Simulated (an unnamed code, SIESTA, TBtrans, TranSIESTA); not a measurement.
# Green-function transport: two Ca(100) faces with their outer planes 3.9 Å apart

Which level of theory is enough for the transmission of two Ca(100) faces with their outer planes 3.9 Å apart? The current runs along the third cell vector; the first and last atoms are layers of the leads.

Method: PBE, numerical atomic orbitals (DZP), PseudoDojo norm-conserving files converted to PSML; other levels are named step by step, in the first sound run; inputs show where later runs differ, in SIESTA 5.4.2, TranSIESTA 5.4.2, TBtrans 5.4.2 and the unnamed code.

This is a report of a sequence of runs, with most program output left out.

## (1) Starting point

The cell holds 12 atoms: 12 Ca. Its edges and angles: a = 3.903 Å, b = 3.903 Å, c = 34.260 Å, α = 90.0°, β = 90.0°, γ = 90.0°. Regions: left electrode layer, 4 atoms (4 Ca); scattering region, 4 atoms (4 Ca); right electrode layer, 4 atoms (4 Ca). The structure's axis is c.

Structure file:

```cif
data_structure
_symmetry_space_group_name_H-M 'P 1'
_symmetry_Int_Tables_number 1
_cell_length_a 3.9032
_cell_length_b 3.9032
_cell_length_c 34.2600
_cell_angle_alpha 90.000
_cell_angle_beta 90.000
_cell_angle_gamma 90.000
_cell_volume 521.96
loop_
_atom_site_label
_atom_site_type_symbol
_atom_site_fract_x
_atom_site_fract_y
_atom_site_fract_z
_atom_site_occupancy
Ca1 Ca 0.00000 0.00000 0.04028 1
Ca2 Ca 0.50000 0.50000 0.12084 1
Ca3 Ca 0.00000 0.00000 0.20140 1
Ca4 Ca 0.50000 0.50000 0.28196 1
Ca5 Ca 0.00000 0.00000 0.36252 1
Ca6 Ca 0.50000 0.50000 0.44308 1
Ca7 Ca 0.00000 0.00000 0.55692 1
Ca8 Ca 0.50000 0.50000 0.63748 1
Ca9 Ca 0.00000 0.00000 0.71804 1
Ca10 Ca 0.50000 0.50000 0.79860 1
Ca11 Ca 0.00000 0.00000 0.87916 1
Ca12 Ca 0.50000 0.50000 0.95972 1
```

## (2) One principal layer of the lead

First the electrode alone: a periodic run of one principal layer, saved for the self-energies. Its Fermi level is the reference for all that follows.

Contents of ELEC.fdf:

```
SystemLabel ELEC
NumberOfAtoms 4
NumberOfSpecies 1
%block ChemicalSpeciesLabel
  1 20 Ca
%endblock ChemicalSpeciesLabel
LatticeConstant 1.0 Ang
%block LatticeVectors
  3.903229 0.000000 0.000000
  0.000000 3.903229 0.000000
  0.000000 0.000000 11.040000
%endblock LatticeVectors
AtomicCoordinatesFormat Ang
%block AtomicCoordinatesAndAtomicSpecies
  0.000000 0.000000 1.380000 1
  1.951615 1.951615 4.140000 1
  0.000000 0.000000 6.900000 1
  1.951615 1.951615 9.660000 1
%endblock AtomicCoordinatesAndAtomicSpecies
XC.Functional GGA
XC.Authors PBE
PAO.BasisSize DZP
PAO.EnergyShift 0.01 Ry
PAO.SplitNorm 0.15
Mesh.Cutoff 300 Ry
ElectronicTemperature 300 K
Spin non-polarized
MaxSCFIterations 200
SCF.MustConverge true
SCF.DM.Tolerance 0.0001
SCF.H.Tolerance 0.001 eV
SCF.Mixer.Method Pulay
SCF.Mixer.Weight 0.05
SCF.Mixer.History 10
WriteMullikenPop 1
%block kgrid.MonkhorstPack
  8 0 0 0.0
  0 8 0 0.0
  0 0 10 0.0
%endblock kgrid.MonkhorstPack
Diag.ParallelOverK true
TS.HS.Save true
TS.DE.Save true
```

On the command line:

```console
$ OMP_NUM_THREADS=1 mpirun -n 4 siesta ELEC.fdf > dzp.lead.out
```

This step gave:

```
free energy                                    : -4208.4013 eV
Fermi energy                                   : -3.094 eV
orbitals                                       : 36
largest coupling past the next principal layer : 0 eV
```

SIESTA lists orbital radii in bohr. The longest on the lead's atoms, 8.41 bohr, is 4.45 Å, so two such orbitals overlap up to 8.90 Å; the nearest atoms of layers two apart are 14.07 Å apart. The projectors of the pseudopotentials let the Hamiltonian reach a little farther than the overlap.

The open system couples each principal layer to its neighbours alone. The stored Hamiltonian has no element past the next layer.

## (3) Self-consistent junction, 0 V, case PBE, DZP

This step: PBE, numerical atomic orbitals (DZP), PseudoDojo norm-conserving files converted to PSML; open system by non-equilibrium Green functions (TranSIESTA 5.4.2).

The scattering region is made self-consistent with the leads attached; the density comes from a contour in the complex plane, and the charge is free to flow in or out.

Contents of DEV.fdf:

```
SystemLabel DEV
NumberOfAtoms 12
NumberOfSpecies 1
%block ChemicalSpeciesLabel
  1 20 Ca
%endblock ChemicalSpeciesLabel
LatticeConstant 1.0 Ang
%block LatticeVectors
  3.903229 0.000000 0.000000
  0.000000 3.903229 0.000000
  0.000000 0.000000 34.260000
%endblock LatticeVectors
AtomicCoordinatesFormat Ang
%block AtomicCoordinatesAndAtomicSpecies
  0.000000 0.000000 1.380000 1
  1.951615 1.951615 4.140000 1
  0.000000 0.000000 6.900000 1
  1.951615 1.951615 9.660000 1
  0.000000 0.000000 12.420000 1
  1.951615 1.951615 15.180000 1
  0.000000 0.000000 19.080000 1
  1.951615 1.951615 21.840000 1
  0.000000 0.000000 24.600000 1
  1.951615 1.951615 27.360000 1
  0.000000 0.000000 30.120000 1
  1.951615 1.951615 32.880000 1
%endblock AtomicCoordinatesAndAtomicSpecies
XC.Functional GGA
XC.Authors PBE
PAO.BasisSize DZP
PAO.EnergyShift 0.01 Ry
PAO.SplitNorm 0.15
Mesh.Cutoff 300 Ry
ElectronicTemperature 300 K
Spin non-polarized
MaxSCFIterations 200
SCF.MustConverge true
SCF.DM.Tolerance 0.002
SCF.H.Tolerance 0.03 eV
TS.SCF.DM.Tolerance 0.0001
TS.SCF.H.Tolerance 2.205e-04 Ry
SCF.Mixer.Method Pulay
SCF.Mixer.Weight 0.05
SCF.Mixer.History 10
WriteMullikenPop 1
%block kgrid.MonkhorstPack
  8 0 0 0.0
  0 8 0 0.0
  0 0 2 0.0
%endblock kgrid.MonkhorstPack
%block TS.Elecs
  Left
  Right
%endblock TS.Elecs
%block TS.Elec.Left
  HS ELEC.TSHS
  DM-init bulk
  chemical-potential Left
  semi-inf-direction -A3
  electrode-position 1
  bulk true
  Eta 0.0001 eV
  Out-of-core true
  tbt.Out-of-core false
%endblock TS.Elec.Left
%block TS.Elec.Right
  HS ELEC.TSHS
  DM-init bulk
  chemical-potential Right
  semi-inf-direction +A3
  electrode-position end -1
  bulk true
  Eta 0.0001 eV
  Out-of-core true
  tbt.Out-of-core false
%endblock TS.Elec.Right
%block TS.ChemPots
  Left
  Right
%endblock TS.ChemPots
%block TS.ChemPot.Left
  mu V/2
  contour.eq
    begin
      C-Left
      T-Left
    end
%endblock TS.ChemPot.Left
%block TS.Contour.C-Left
  part circle
  from -70.0 eV + V/2 to -10 kT + V/2
  points 40
  method g-legendre
%endblock TS.Contour.C-Left
%block TS.Contour.T-Left
  part tail
  from prev to inf
  points 10
  method g-fermi
%endblock TS.Contour.T-Left
%block TS.ChemPot.Right
  mu -V/2
  contour.eq
    begin
      C-Right
      T-Right
    end
%endblock TS.ChemPot.Right
%block TS.Contour.C-Right
  part circle
  from -70.0 eV - V/2 to -10 kT - V/2
  points 40
  method g-legendre
%endblock TS.Contour.C-Right
%block TS.Contour.T-Right
  part tail
  from prev to inf
  points 10
  method g-fermi
%endblock TS.Contour.T-Right
TS.Elecs.Neglect.Principal true
TS.Contours.Eq.Pole 2.5 eV
%block TS.Contours.nEq
  neq
%endblock TS.Contours.nEq
%block TS.Contour.nEq.neq
  part line
  from -|V|/2 - 5 kT to |V|/2 + 5 kT
  delta 0.02 eV
  method mid-rule
%endblock TS.Contour.nEq.neq
Diag.ParallelOverK true
SaveElectrostaticPotential true
DM.UseSaveDM true
SolutionMethod transiesta
TS.Voltage 0 eV
TS.SCF.dQ.Converge false
TS.Contours.nEq.Eta 0.005 eV
```

On the command line:

```console
$ OMP_NUM_THREADS=1 mpirun -n 4 siesta DEV.fdf > dzp.scf0.out
```

This step gave:

```yaml
orbitals: 108
excess_charge_of_the_open_region: -0.0023 e
```

The open region is not held to a fixed charge; it ends 0.0023 electron under neutrality, which is small.

## (4) Transmission at zero bias, case PBE, DZP

This step: PBE, numerical atomic orbitals (DZP), PseudoDojo norm-conserving files converted to PSML; open system by non-equilibrium Green functions (TBtrans 5.4.2).

With the Hamiltonian fixed, the transmission follows on an energy grid along the real axis; no further self-consistency is needed.

Contents of TBT.fdf:

```
TS.Voltage 0 eV
%block TBT.k
  14 0 0 0.0
  0 14 0 0.0
  0 0 1 0.0
%endblock TBT.k
%block TBT.Contour.line
  from -1.02 eV to 1.02 eV
  delta 0.04 eV
  method mid-rule
%endblock TBT.Contour.line
TBT.T.Bulk true
TBT.DOS.Gf true
TBT.T.Eig 0
TBT.Elecs.Eta 0.0001 eV
%include DEV.fdf
```

On the command line:

```console
$ OMP_NUM_THREADS=1 mpirun -n 4 tbtrans TBT.fdf > dzp.tbt0.out
```

Numbers from this step:

```
transmission at the Fermi level : 0.9716
open channels of the lead       : 1.331
conductance                     : 0.9678 G₀
conductance per area            : 4.92e14 S/m²
```

One spin. Transmission against energy, zero at the Fermi level:

```csv
energy (eV),transmission
-1.000,0.754
-0.920,0.789
-0.840,0.815
-0.800,0.763
-0.720,0.850
-0.600,0.861
-0.520,0.886
-0.440,0.829
-0.320,0.820
-0.240,0.923
-0.160,0.919
-0.040,0.967
0.000,0.972
0.040,0.972
0.120,1.01
0.160,0.978
0.240,0.916
0.320,0.886
0.440,0.861
0.520,0.912
0.560,0.998
0.600,0.951
0.720,1.07
0.800,1.08
0.920,1.17
1.000,1.19
```

At the mean Fermi level; k in fractions of b1, b2. Transmission by k, the first 40 of 100 rows:

```csv
k1,k2,weight,t
-0.4286,0,0.0102,1.535
-0.3571,0,0.0102,1.331
-0.2857,0,0.0102,0.9919
-0.2143,0,0.0102,0.9826
-0.1429,0,0.0102,0.9512
-0.07143,0,0.0102,0.9011
0,0,0.005102,0.8686
0.5,0,0.005102,1.629
-0.4286,0.07143,0.0102,1.508
-0.3571,0.07143,0.0102,1.308
-0.2857,0.07143,0.0102,0.9953
-0.2143,0.07143,0.0102,0.9861
-0.1429,0.07143,0.0102,0.9608
-0.07143,0.07143,0.0102,0.9236
0,0.07143,0.0102,0.9011
0.07143,0.07143,0.0102,0.9236
0.1429,0.07143,0.0102,0.9608
0.2143,0.07143,0.0102,0.9861
0.2857,0.07143,0.0102,0.9953
0.3571,0.07143,0.0102,1.308
0.4286,0.07143,0.0102,1.508
0.5,0.07143,0.0102,1.593
-0.4286,0.1429,0.0102,1.426
-0.3571,0.1429,0.0102,1.209
-0.2857,0.1429,0.0102,0.9997
-0.2143,0.1429,0.0102,0.9938
-0.1429,0.1429,0.0102,0.9792
-0.07143,0.1429,0.0102,0.9608
0,0.1429,0.0102,0.9512
0.07143,0.1429,0.0102,0.9608
0.1429,0.1429,0.0102,0.9792
0.2143,0.1429,0.0102,0.9938
0.2857,0.1429,0.0102,0.9997
0.3571,0.1429,0.0102,1.209
0.4286,0.1429,0.0102,1.426
0.5,0.1429,0.0102,1.484
-0.4286,0.2143,0.0102,1.291
-0.3571,0.2143,0.0102,4.37e-7
-0.2857,0.2143,0.0102,0.996
-0.2143,0.2143,0.0102,0.9997
```

Mulliken DOS an atom, one spin over height of the atomic layer and energy from the Fermi level.

Values in states/eV, 22 rows by 4 columns, each cell a mean:
```
0.43 0.38 0.38 0.43
0.43 0.38 0.38 0.43
0.40 0.35 0.35 0.40
0.41 0.37 0.37 0.41
1.89 1.66 1.66 1.89
1.38 1.23 1.23 1.38
0.54 0.42 0.42 0.54
1.21 0.71 0.71 1.21
0.31 0.32 0.32 0.31
0.33 0.34 0.34 0.33
0.31 0.32 0.32 0.31
0.34 0.33 0.33 0.34
0.34 0.32 0.32 0.34
0.31 0.32 0.32 0.31
0.27 0.29 0.29 0.27
0.26 0.29 0.29 0.26
0.31 0.33 0.33 0.31
0.30 0.32 0.32 0.30
0.28 0.31 0.31 0.28
0.29 0.31 0.31 0.29
0.29 0.32 0.32 0.29
0.27 0.30 0.30 0.27
```
Columns: height of the atomic layer (Å) from 12.4 to 21.8 (not evenly spaced); rows upwards: energy from the Fermi level (eV) from -1 to 1.

One spin. Table of open channels of the lead by energy, zero at the Fermi level:

```csv
energy (eV),open channels of the lead
-1.000,1.11
-0.920,1.19
-0.800,1.11
-0.720,1.23
-0.600,1.25
-0.520,1.29
-0.440,1.17
-0.320,1.13
-0.240,1.29
-0.160,1.29
-0.040,1.33
0.000,1.33
0.040,1.29
0.160,1.34
0.240,1.25
0.320,1.19
0.440,1.23
0.520,1.33
0.600,1.51
0.720,1.53
0.800,1.47
0.920,1.60
1.000,1.60
```

One spin; device region. The density of states, device by energy, zero at the Fermi level; read off at these points:

```csv
energy (eV),"density of states, device (states/eV)"
-1.000,1.12
-0.960,1.15
-0.880,1.24
-0.840,1.26
-0.800,1.11
-0.720,1.25
-0.680,1.12
-0.640,1.14
-0.560,1.30
-0.520,1.33
-0.440,1.09
-0.400,1.10
-0.360,1.13
-0.280,1.22
-0.240,1.32
-0.200,1.23
-0.120,1.39
-0.080,1.32
-0.040,1.35
0.000,1.31
0.040,1.26
0.080,1.24
0.120,1.37
0.200,1.30
0.240,1.25
0.280,1.19
0.360,9.18
0.400,1.07
0.440,1.15
0.520,1.38
0.560,23.4
0.640,1.55
0.680,1.57
0.720,1.56
0.800,1.47
0.840,1.57
0.880,1.63
0.960,1.60
1.000,1.62
```

The conductance is 0.968 G0. By hand: With G0 = 2e²/h = 77.48 µS, G = 0.968 × 77.48 µS = 75.0 µS, a resistance of 13.3 kΩ a cell. Per area that is a resistance of 0.00203 Ω µm², or 0.537 fΩ m² once the contact resistance of the lead's 1.315 channels (thermal mean) is taken off.

## (5) The same cell by plane waves

This step: PBE, plane waves with PAW; transmission by layers (unnamed code).

Plane waves have no basis tied to the atoms, so this run checks the orbital bases from outside. It uses PAW potentials and a periodic cell whose end atoms stand for the leads. Level: PBE, plane waves with PAW; transmission by layers.

Contents of input.yaml:

```yaml
crystal:
  lattice:
    - [3.9032294321, 0.0, 0.0]
    - [0.0, 3.9032294321, 0.0]
    - [0.0, 0.0, 34.26]
  atoms:
    - { symbol: Ca, position: [0.0, 0.0, 0.0402802102] }
    - { symbol: Ca, position: [0.5, 0.5, 0.1208406305] }
    - { symbol: Ca, position: [0.0, 0.0, 0.2014010508] }
    - { symbol: Ca, position: [0.5, 0.5, 0.2819614711] }
    - { symbol: Ca, position: [0.0, 0.0, 0.3625218914] }
    - { symbol: Ca, position: [0.5, 0.5, 0.4430823117] }
    - { symbol: Ca, position: [0.0, 0.0, 0.5569176883] }
    - { symbol: Ca, position: [0.5, 0.5, 0.6374781086] }
    - { symbol: Ca, position: [0.0, 0.0, 0.7180385289] }
    - { symbol: Ca, position: [0.5, 0.5, 0.7985989492] }
    - { symbol: Ca, position: [0.0, 0.0, 0.8791593695] }
    - { symbol: Ca, position: [0.5, 0.5, 0.9597197898] }
kpoints:
  mp_grid: { grid: [8, 8, 1] }
hamiltonian:
  xc: pbe
scf:
  occupations: { method: fermi_dirac, width: 0.05 }
output:
  transmission: { leads: [[0, 2]], e_range: [-1.0, 1.0], de: 0.04, kmesh: [14, 14] }
  write_potential: true
  write_density: true
  volumetric_format: npy
```

On the command line:

```console
$ dft run input.yaml --threads 4 --pin off --max-ram 7168MiB --backend cpu --events-out ev --progress --plain --runs-dir out
```

The job ended after 3.8 min (4 threads; peak memory 1.1 GiB).

This step gave:

| Property | Result |
| --- | --- |
| free energy | -21802.0803 eV |
| transmission at the Fermi level | 0.8667 |

One spin. The transmission by energy, zero at the Fermi level:

```csv
energy (eV),transmission
-1.000,0.675
-0.920,0.683
-0.880,0.696
-0.800,0.721
-0.720,0.715
-0.640,0.696
-0.600,0.707
-0.520,0.678
-0.440,0.674
-0.360,0.670
-0.320,0.675
-0.240,0.557
-0.160,0.588
-0.120,0.674
-0.040,0.893
0.000,0.867
0.040,0.697
0.120,0.666
0.160,0.600
0.240,0.668
0.320,0.785
0.360,0.814
0.440,0.816
0.520,0.835
0.600,0.806
0.640,0.761
0.720,0.540
0.800,0.477
0.840,0.534
0.880,0.498
0.920,0.486
1.000,0.484
```

One spin. The open channels of the lead by energy, zero at the Fermi level:

energy (eV), open channels of the lead and a bar from the least value:
```
   -1.000       0.98 #######
   -0.920       0.96 ######
   -0.800       1.03 ########
   -0.720       1.01 #######
   -0.600       1.01 #######
   -0.520       0.96 ######
   -0.440       0.97 ######
   -0.320       1.05 #########
   -0.240       0.83 
   -0.160       0.87 ##
   -0.040       1.44 ##########################
    0.000       1.32 ####################
    0.040       1.05 #########
    0.160       0.89 ###
    0.240       1.00 #######
    0.320       1.24 #################
    0.440       1.27 ##################
    0.520       1.41 ########################
    0.600       1.55 ##############################
    0.720       1.22 ################
    0.800       1.40 ########################
    0.920       1.46 ###########################
    1.000       1.42 #########################
```

The transmission at the Fermi level is 0.867.

At the Fermi level the transmission is 0.867.

## (6) Self-consistent junction, 0 V

This step: PBE, numerical atomic orbitals (SZ), PseudoDojo norm-conserving files converted to PSML; open system by non-equilibrium Green functions (TranSIESTA 5.4.2).

Changed here: basis SZ. A smaller basis is cheaper as a rule and a larger one more complete; the conductance shows what that is worth. The electrode was run again at this level first.

DEV.fdf: that of step 3 with these lines changed.

```diff
@@ -29,3 +29,3 @@
 XC.Authors PBE
-PAO.BasisSize DZP
+PAO.BasisSize SZ
 PAO.EnergyShift 0.01 Ry
```

On the command line:

```console
$ OMP_NUM_THREADS=1 mpirun -n 4 siesta DEV.fdf > sz.scf0.out
```

The run finished with changed settings (basis = "SZ"); it serves as a test.

At this level the lead has no channel at the Fermi level, though it is a metal at the first level: this basis is too small to describe it, and what T shows is the broadening's floor.

Side by side:

```csv
quantity,this run,sound run,difference
orbitals,60,108,-48
excess charge of the open region (e),0.00491,-0.0023,0.00721
```

## (7) Transmission at zero bias

This step: PBE, numerical atomic orbitals (SZ), PseudoDojo norm-conserving files converted to PSML; open system by non-equilibrium Green functions (TBtrans 5.4.2).

TBT.fdf is that of step 4.

On the command line:

```console
$ OMP_NUM_THREADS=1 mpirun -n 4 tbtrans TBT.fdf > sz.tbt0.out
```

The run finished with changed settings (basis = "SZ"); it serves as a test.

At this level the lead has no channel at the Fermi level, though it is a metal at the first level: this basis is too small to describe it, and what T shows is the broadening's floor.

## (8) The junction at zero bias, case basis TZP, energy shift 0.002 Ry

This step: PBE, numerical atomic orbitals (TZP), PseudoDojo norm-conserving files converted to PSML; open system by non-equilibrium Green functions (TranSIESTA 5.4.2).

Changed here: basis TZP, energy shift 0.002 Ry. A smaller basis is cheaper as a rule and a larger one more complete; the conductance shows what that is worth. The electrode was run again at this level first.

DEV.fdf: that of step 6 with these lines changed.

```diff
@@ -29,4 +29,4 @@
 XC.Authors PBE
-PAO.BasisSize SZ
-PAO.EnergyShift 0.01 Ry
+PAO.BasisSize TZP
+PAO.EnergyShift 0.002 Ry
 PAO.SplitNorm 0.15
```

On the command line:

```console
$ OMP_NUM_THREADS=1 mpirun -n 4 siesta DEV.fdf > long.scf0.out
```

The open region is not held to a fixed charge; it ends 0.0022 electron under neutrality, which is small.

## (9) T(E) at 0 V, case basis TZP, energy shift 0.002 Ry

This step: PBE, numerical atomic orbitals (TZP), PseudoDojo norm-conserving files converted to PSML; open system by non-equilibrium Green functions (TBtrans 5.4.2).

TBT.fdf is that of step 7.

On the command line:

```console
$ OMP_NUM_THREADS=1 mpirun -n 4 tbtrans TBT.fdf > long.tbt0.out
```

One spin. The transmission by energy, zero at the Fermi level:

```csv
energy (eV),transmission
-1.000,0.740
-0.920,0.773
-0.880,0.785
-0.800,0.835
-0.720,0.852
-0.640,0.875
-0.600,0.874
-0.520,0.893
-0.440,0.871
-0.360,0.856
-0.320,0.903
-0.240,0.938
-0.160,0.929
-0.120,0.940
-0.040,0.979
0.000,0.992
0.040,0.999
0.120,1.03
0.160,1.02
0.240,0.974
0.320,0.930
0.360,0.943
0.440,0.924
0.520,0.970
0.600,1.09
0.640,1.10
0.720,1.11
0.800,1.12
0.880,1.13
0.920,1.17
1.000,1.21
```

The conductance is 0.987 G0, 2.0 % over that of the case PBE, DZP. Per area that is a resistance of 0.00199 Ω µm², or 0.509 fΩ m² once the contact resistance of the lead's 1.325 channels (thermal mean) is taken off.

## (10) The junction at zero bias, case basis SZP

This step: PBE, numerical atomic orbitals (SZP), PseudoDojo norm-conserving files converted to PSML; open system by non-equilibrium Green functions (TranSIESTA 5.4.2).

Changed here: basis SZP. A smaller basis is cheaper as a rule and a larger one more complete; the conductance shows what that is worth. The electrode was run again at this level first.

DEV.fdf: that of step 8 with these lines changed.

```diff
@@ -29,4 +29,4 @@
 XC.Authors PBE
-PAO.BasisSize TZP
-PAO.EnergyShift 0.002 Ry
+PAO.BasisSize SZP
+PAO.EnergyShift 0.01 Ry
 PAO.SplitNorm 0.15
```

On the command line:

```console
$ OMP_NUM_THREADS=1 mpirun -n 4 siesta DEV.fdf > szp.scf0.out
```

The open region is not held to a fixed charge; it ends 3.7e-5 electron over neutrality, which is small.

## (11) Transmission at zero bias, case basis SZP

This step: PBE, numerical atomic orbitals (SZP), PseudoDojo norm-conserving files converted to PSML; open system by non-equilibrium Green functions (TBtrans 5.4.2).

TBT.fdf is that of step 9.

On the command line:

```console
$ OMP_NUM_THREADS=1 mpirun -n 4 tbtrans TBT.fdf > szp.tbt0.out
```

One spin. Transmission against energy, zero at the Fermi level:

```csv
energy (eV),transmission
-1.000,0.753
-0.920,0.755
-0.800,0.734
-0.760,0.761
-0.720,0.734
-0.600,0.817
-0.560,0.826
-0.520,0.823
-0.440,0.798
-0.320,0.787
-0.240,0.872
-0.160,0.899
-0.040,0.927
0.000,0.935
0.040,0.937
0.160,0.906
0.240,0.866
0.320,0.821
0.440,0.819
0.520,0.892
0.600,0.898
0.720,0.915
0.800,0.922
0.920,1.04
1.000,1.06
```

The conductance is 0.928 G0, 4.1 % under that of the case PBE, DZP. Per area that is a resistance of 0.00212 Ω µm², or 0.604 fΩ m² once the contact resistance of the lead's 1.299 channels (thermal mean) is taken off.

[end of part 1 of 2]

[Logs are printed without paths, hosts, clocks, repeated set-up lines and the standing remarks that a program may print on its own settings, such as how far it seeks lower states.]

[Hosts, paths, dates, database ids (printed as entryN), source tags and the programs' standing remarks are cut or masked in the printed files.]
